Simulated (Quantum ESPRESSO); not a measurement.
# LiF, rock salt type, strained in the (001) plane, stepped through biaxial strain in the plane, part 4 of 6

What law, if any, do the results for LiF, rock salt type, strained in the (001) plane follow against biaxial strain in the plane?

Quantum ESPRESSO 7.5; plane-wave DFT, PBE, GBRV ultrasoft pseudopotentials.

So far. Step 2 (Relaxing cell and ions of the reference):  The last row is no step: it is a fresh SCF in the final cell with a new plane-wave basis, +0 meV from the row before. Step 3 (Relaxing cell and ions, -4 %):  The last row is no step: it is a fresh SCF in the final cell with a new plane-wave basis, -0 meV from the row before.

The structure was built from a prototype and need not be the compound's stable phase.

### Step 6. Relaxing cell and ions, -3 %

Contents of m1.relax.in:

```
&control
  prefix = 'm1.relax'
  outdir = './out'
  pseudo_dir = './pseudo'
  nstep = 40
  forc_conv_thr = 0.001
  calculation = 'vc-relax'
/
&system
  ibrav = 0
  nat = 4
  ntyp = 2
  ecutwfc = 50
  ecutrho = 250
  occupations = 'fixed'
/
&electrons
  conv_thr = 1e-10
  mixing_beta = 0.6
  electron_maxstep = 120
/
&ions
/
&cell
  cell_dofree = 'z'
  press_conv_thr = 0.3
/
ATOMIC_SPECIES
  Li  6.9400  li_pbe_v1.4.uspp.F.UPF
  F   18.9984  f_pbe_v1.4.uspp.F.UPF
CELL_PARAMETERS angstrom
  2.78877263107000 0.00000000000000 0.00000000000000
  0.00000000000000 2.78877263107000 0.00000000000000
  0.00000000000000 0.00000000000000 4.06582730600000
ATOMIC_POSITIONS crystal
  Li  0.000000000000 0.000000000000 0.000000000000
  F   0.500000000000 0.500000000000 0.000000000000
  Li  0.500000000000 0.500000000000 0.500000000000
  F   0.000000000000 0.000000000000 0.500000000000
K_POINTS automatic
  8 8 6 0 0 0
```

Command:

```bash
OMP_NUM_THREADS=1 mpirun -n 4 pw.x -nk 4 -in m1.relax.in > m1.relax.out
```

Log:

```text
[banner, memory and clock lines left out]
Program PWSCF v.7.5 starts
[...]
Message from routine setup:
[...]
number of electrons       =        20.00
     number of Kohn-Sham states=           10
     kinetic-energy cutoff     =      50.0000  Ry
     charge density cutoff     =     250.0000  Ry
[...]
number of k points=    60
[...]
Dense  grid:    14231 G-vectors     FFT dimensions: (  27,  27,  40)
[...]
Starting wfcs are   18 randomized atomic wfcs
[...]
estimated scf accuracy    <       0.05681766 Ry
[...]
estimated scf accuracy    <       0.00717847 Ry
[...]
estimated scf accuracy    <       0.00081940 Ry
[...]
estimated scf accuracy    <       0.00007052 Ry
[...]
estimated scf accuracy    <       0.00008522 Ry
[...]
estimated scf accuracy    <       0.00000048 Ry
[...]
estimated scf accuracy    <       0.00000274 Ry
[...]
estimated scf accuracy    <       0.00000117 Ry
[...]
estimated scf accuracy    <          3.5E-09 Ry
[...]
estimated scf accuracy    <          6.0E-09 Ry
[...]
estimated scf accuracy    <          5.3E-10 Ry
[...]
estimated scf accuracy    <          3.3E-10 Ry
[...]
highest occupied level (ev):     1.1762
!    total energy              =    -126.72770906 Ry
     estimated scf accuracy    <          2.9E-11 Ry
[...]
one-electron contribution =     -52.51818645 Ry
     hartree contribution      =      34.47112023 Ry
     xc contribution           =     -25.90283980 Ry
     ewald contribution        =     -82.77780304 Ry
     convergence has been achieved in  13 iterations
[...]
Total force =     0.000000     Total SCF correction =     0.000000
[...]
estimated scf accuracy    <       0.00000292 Ry
[...]
estimated scf accuracy    <       0.00000043 Ry
[...]
estimated scf accuracy    <       0.00000004 Ry
[...]
estimated scf accuracy    <          2.0E-09 Ry
[...]
estimated scf accuracy    <          4.3E-09 Ry
[...]
estimated scf accuracy    <          1.7E-10 Ry
[...]
highest occupied level (ev):     1.1398
!    total energy              =    -126.72790361 Ry
     estimated scf accuracy    <          8.4E-13 Ry
[...]
one-electron contribution =     -52.75820108 Ry
     hartree contribution      =      34.56093017 Ry
     xc contribution           =     -25.89863960 Ry
     ewald contribution        =     -82.63199310 Ry
     convergence has been achieved in   7 iterations
[...]
Total force =     0.000000     Total SCF correction =     0.000000
[...]
estimated scf accuracy    <       0.00000659 Ry
[...]
estimated scf accuracy    <       0.00000095 Ry
[...]
estimated scf accuracy    <       0.00000007 Ry
[...]
estimated scf accuracy    <          4.1E-09 Ry
[...]
estimated scf accuracy    <          8.7E-09 Ry
[...]
estimated scf accuracy    <          3.1E-10 Ry
[...]
estimated scf accuracy    <          2.7E-12 Ry
[...]
estimated scf accuracy    <          3.5E-12 Ry
[...]
estimated scf accuracy    <          3.5E-11 Ry
[...]
estimated scf accuracy    <          8.5E-12 Ry
[...]
highest occupied level (ev):     1.0853
!    total energy              =    -126.72811579 Ry
     estimated scf accuracy    <          7.6E-13 Ry
[...]
one-electron contribution =     -53.11923997 Ry
     hartree contribution      =      34.69670114 Ry
     xc contribution           =     -25.89252789 Ry
     ewald contribution        =     -82.41304907 Ry
     convergence has been achieved in  11 iterations
[...]
Total force =     0.000000     Total SCF correction =     0.000000
[...]
estimated scf accuracy    <       0.00001506 Ry
[...]
estimated scf accuracy    <       0.00000223 Ry
[...]
estimated scf accuracy    <       0.00000022 Ry
[...]
estimated scf accuracy    <       0.00000001 Ry
[...]
estimated scf accuracy    <       0.00000002 Ry
[...]
estimated scf accuracy    <          5.8E-10 Ry
[...]
estimated scf accuracy    <          3.8E-11 Ry
[...]
estimated scf accuracy    <          5.3E-11 Ry
[...]
estimated scf accuracy    <          3.8E-11 Ry
[...]
estimated scf accuracy    <          3.1E-09 Ry
[...]
estimated scf accuracy    <          1.1E-09 Ry
[...]
estimated scf accuracy    <          1.5E-10 Ry
[...]
estimated scf accuracy    <          6.0E-11 Ry
[...]
highest occupied level (ev):     1.0035
!    total energy              =    -126.72827143 Ry
     estimated scf accuracy    <          4.0E-13 Ry
[...]
one-electron contribution =     -53.66311287 Ry
     hartree contribution      =      34.90280441 Ry
     xc contribution           =     -25.88380008 Ry
     ewald contribution        =     -82.08416288 Ry
     convergence has been achieved in  14 iterations
[...]
Total force =     0.000000     Total SCF correction =     0.000000
[...]
estimated scf accuracy    <       0.00000193 Ry
[...]
estimated scf accuracy    <       0.00000030 Ry
[...]
estimated scf accuracy    <       0.00000004 Ry
[...]
estimated scf accuracy    <          1.7E-09 Ry
[...]
estimated scf accuracy    <          1.8E-09 Ry
[...]
estimated scf accuracy    <          5.8E-11 Ry
[...]
estimated scf accuracy    <          6.5E-12 Ry
[...]
estimated scf accuracy    <          7.5E-12 Ry
[...]
highest occupied level (ev):     0.9744
!    total energy              =    -126.72828399 Ry
     estimated scf accuracy    <          9.4E-14 Ry
[...]
one-electron contribution =     -53.85666171 Ry
     hartree contribution      =      34.97658477 Ry
     xc contribution           =     -25.88082426 Ry
     ewald contribution        =     -81.96738280 Ry
     convergence has been achieved in   9 iterations
[...]
Total force =     0.000000     Total SCF correction =     0.000000
[...]
estimated scf accuracy    <       0.00000002 Ry
[...]
estimated scf accuracy    <          2.5E-09 Ry
[...]
estimated scf accuracy    <          1.8E-10 Ry
[...]
estimated scf accuracy    <          8.0E-12 Ry
[...]
estimated scf accuracy    <          1.3E-11 Ry
[...]
highest occupied level (ev):     0.9715
!    total energy              =    -126.72828410 Ry
     estimated scf accuracy    <          3.3E-13 Ry
[...]
one-electron contribution =     -53.87595629 Ry
     hartree contribution      =      34.98394731 Ry
     xc contribution           =     -25.88052967 Ry
     ewald contribution        =     -81.95574545 Ry
     convergence has been achieved in   6 iterations
[...]
Total force =     0.000000     Total SCF correction =     0.000000
[...]
number of electrons       =        20.00
     number of Kohn-Sham states=           10
     kinetic-energy cutoff     =      50.0000  Ry
     charge density cutoff     =     250.0000  Ry
[...]
number of k points=    60
[...]
Dense  grid:    14639 G-vectors     FFT dimensions: (  27,  27,  40)
[...]
Starting wfcs are   18 randomized atomic wfcs
[...]
estimated scf accuracy    <       0.06107891 Ry
[...]
estimated scf accuracy    <       0.00989454 Ry
[...]
estimated scf accuracy    <       0.00110448 Ry
[...]
estimated scf accuracy    <       0.00017541 Ry
[...]
estimated scf accuracy    <       0.00008363 Ry
[...]
estimated scf accuracy    <       0.00000273 Ry
[...]
estimated scf accuracy    <       0.00000354 Ry
[...]
estimated scf accuracy    <       0.00000147 Ry
[...]
estimated scf accuracy    <          4.1E-09 Ry
[...]
estimated scf accuracy    <          6.1E-09 Ry
[...]
estimated scf accuracy    <          5.5E-09 Ry
[...]
estimated scf accuracy    <          3.9E-11 Ry
[...]
estimated scf accuracy    <          1.1E-12 Ry
[...]
```

Wall time 19 s (4 MPI ranks of Intel Xeon Platinum 8488C (Sapphire Rapids), shared host); peak memory 0.26 GiB.

Step by step:

```csv
step,energy less that of the first step (eV),largest force (eV/Å),volume (Å³)
1,0.0000,0.0000,31.62
2,-0.0026,0.0000,31.78
3,-0.0055,0.0000,32.02
4,-0.0077,0.0000,32.38
5,-0.0078,0.0000,32.50
6,-0.0078,0.0000,32.52
7,-0.0079,0.0000,32.52
```

```csv
"conventional cell, symmetrised",before,after,change
a (Å),2.789,2.789,-0.0 %
b (Å),2.789,2.789,-0.0 %
c (Å),4.066,4.181,+2.8 %
volume (Å³/atom),7.91,8.13,+2.8 %
```

 The last row is no step: it is a fresh SCF in the final cell with a new plane-wave basis, -0 meV from the row before.

Read from the output:

```
free energy                    : -1724.2262 eV
valence top, on the run's zero : 0.9715 eV
```

### Step 7. Ground state, -3 %

Contents of m1.scf.in:

```
&control
  prefix = 'm1.scf'
  outdir = './out'
  pseudo_dir = './pseudo'
  calculation = 'scf'
  tprnfor = .true.
/
&system
  ibrav = 0
  nat = 4
  ntyp = 2
  ecutwfc = 40
  ecutrho = 200
  occupations = 'fixed'
  nbnd = 14
/
&electrons
  conv_thr = 1e-09
  mixing_beta = 0.6
  electron_maxstep = 120
/
ATOMIC_SPECIES
  Li  6.9400  li_pbe_v1.4.uspp.F.UPF
  F   18.9984  f_pbe_v1.4.uspp.F.UPF
CELL_PARAMETERS angstrom
  2.78877263100000 0.00000000000000 0.00000000000000
  0.00000000000000 2.78877263100000 0.00000000000000
  0.00000000000000 0.00000000000000 4.18111584200000
ATOMIC_POSITIONS crystal
  Li  0.000000000000 0.000000000000 0.000000000000
  F   0.500000000000 0.500000000000 0.000000000000
  Li  0.500000000000 0.500000000000 0.500000000000
  F   0.000000000000 0.000000000000 0.500000000000
K_POINTS automatic
  8 8 6 0 0 0
```

Command:

```bash
OMP_NUM_THREADS=1 mpirun -n 4 pw.x -nk 4 -in m1.scf.in > m1.scf.out
```

Log:

```text
[banner, memory and clock lines left out]
Program PWSCF v.7.5 starts
[...]
Message from routine setup:
[...]
number of electrons       =        20.00
     number of Kohn-Sham states=           14
     kinetic-energy cutoff     =      40.0000  Ry
     charge density cutoff     =     200.0000  Ry
[...]
number of k points=    60
[...]
Dense  grid:    10487 G-vectors     FFT dimensions: (  24,  24,  36)
[...]
Starting wfcs are   18 randomized atomic wfcs
[...]
estimated scf accuracy    <       0.06011087 Ry
[...]
estimated scf accuracy    <       0.01004678 Ry
[...]
estimated scf accuracy    <       0.00170351 Ry
[...]
estimated scf accuracy    <       0.00001676 Ry
[...]
estimated scf accuracy    <       0.00000812 Ry
[...]
estimated scf accuracy    <       0.00000028 Ry
[...]
estimated scf accuracy    <       0.00000007 Ry
[...]
highest occupied, lowest unoccupied level (ev):     0.9716    9.9964
!    total energy              =    -126.72788782 Ry
     estimated scf accuracy    <          6.5E-10 Ry
[...]
one-electron contribution =     -53.87470502 Ry
     hartree contribution      =      34.98310292 Ry
     xc contribution           =     -25.88054025 Ry
     ewald contribution        =     -81.95574546 Ry
     convergence has been achieved in   8 iterations
[...]
Total force =     0.000000     Total SCF correction =     0.000000
[...]
```

It took 3.3 s on 4 MPI ranks; peak memory 0.23 GiB; 12 s of CPU time.

Numbers from this step:

```
free energy                          : -1724.2208 eV
valence top, on the run's zero       : 0.9716 eV
conduction bottom, on the run's zero : 9.996 eV
gap by band count                    : 9.025 eV
```

### Step 8. Complex band structure, -3 %

Contents of m1.cbs.in:

```
&inputcond
  outdir = './out'
  prefixl = 'm1.scf'
  band_file = 'm1.cbs'
  ikind = 0
  ewind = 4.0
  epsproj = 1e-05
  nz1 = 7
  energy0 = 10.95
  denergy = -0.15
/
3
  0.00000000 0.00000000 1.00000000
  0.50000000 0.00000000 1.00000000
  0.50000000 0.50000000 1.00000000
81
```

Command:

```bash
OMP_NUM_THREADS=1 mpirun -n 4 pwcond.x -in m1.cbs.in > m1.cbs.out
```

Log:

```text
[banner, memory and clock lines left out]
Program PWCOND v.7.5 starts
[citation notice left out]

[...]
./out/m1.scf.save/

     IMPORTANT: XC functional enforced from input :
     Exchange-correlation= PBE
                           (   1   4   3   4   0   0   0)
     Any further DFT definition will be discarded
     Please, verify this is what you really want

     Reading collected, re-writing distributed wavefunctions

===== INPUT FILE containing the left lead =====

     GEOMETRY:

     lattice parameter (alat)  =       5.2700  a.u.
[...]
---  E-Ef =   -0.9000000  k =    0.5000000   0.5000000
---  ie =         80  ik =          3
 Nchannels of the left tip =            2
 Right moving states:
   k1(2pi/a)   k2(2pi/a)   E-Ef (eV)
   0.1920479  -0.0000000  -0.9000000
   0.1921228  -0.0000000  -0.9000000
 Left moving states:
   k1(2pi/a)   k2(2pi/a)   E-Ef (eV)
  -0.1920482  -0.0000000  -0.9000000
  -0.1921231  -0.0000000  -0.9000000

---  E-Ef =   -1.0500000  k =    0.5000000   0.5000000
---  ie =         81  ik =          3
 Nchannels of the left tip =            0
 Right moving states:
   k1(2pi/a)   k2(2pi/a)   E-Ef (eV)
 Left moving states:
   k1(2pi/a)   k2(2pi/a)   E-Ef (eV)

[...]
```

Elapsed: 21 s, on 4 MPI ranks; peak memory 0.22 GiB; 81 s of CPU time.

K across = (0, 0) in the cell's reciprocal vectors; values within 0.0025 1/Å of each other count once, columns are sorted by size at each energy, a dash where no further value was kept. Im kz of the slowest decaying states against energy, zero at the highest filled level of the SCF mesh:

```csv
energy (eV),decay 1 (Å⁻¹),decay 2 (Å⁻¹),decay 3 (Å⁻¹)
-1.05,0.315,1.51,2.18
-0.60,1.50,2.14,2.16
-0.15,1.49,2.10,2.13
0.00,0.333,1.48,2.08
0.15,0.207,0.495,1.48
0.60,0.405,0.761,1.47
1.05,0.523,0.919,1.46
1.50,0.61,1.03,1.46
1.80,0.657,1.09,1.46
2.25,0.714,1.17,1.48
2.70,0.758,1.24,1.53
3.15,0.79,1.30,1.58
3.45,0.805,1.33,1.56
3.90,0.817,1.38,1.54
4.35,0.817,1.43,1.52
4.80,0.808,1.48,1.50
5.10,0.796,1.49,1.52
5.55,0.77,1.48,1.58
6.00,0.736,1.46,1.71
6.45,0.694,1.45,1.67
6.75,0.661,1.44,1.65
7.20,0.602,1.43,1.61
7.65,0.531,1.41,1.57
8.10,0.443,1.40,1.54
8.40,0.367,1.39,1.51
8.85,0.197,1.37,1.47
9.30,1.35,1.43,1.61
9.75,1.34,1.39,1.60
10.05,1.33,1.36,1.59
10.50,1.31,1.31,1.57
10.95,1.27,1.29,1.55
```

(Part 4 of 6 ends here.)

[Logs are printed without paths, hosts, clocks, repeated set-up lines and the standing remarks that a program may print on its own settings, such as how far it seeks lower states.]

[Hosts, paths, dates, database ids (printed as entryN), source tags and the programs' standing remarks are cut or masked in the printed files.]

[Maps of the electrostatic potential energy from the unnamed code leave out the sawtooth potential of an applied field or a dipole correction, so their vacuum need not be flat; planar profiles and work functions include it.]
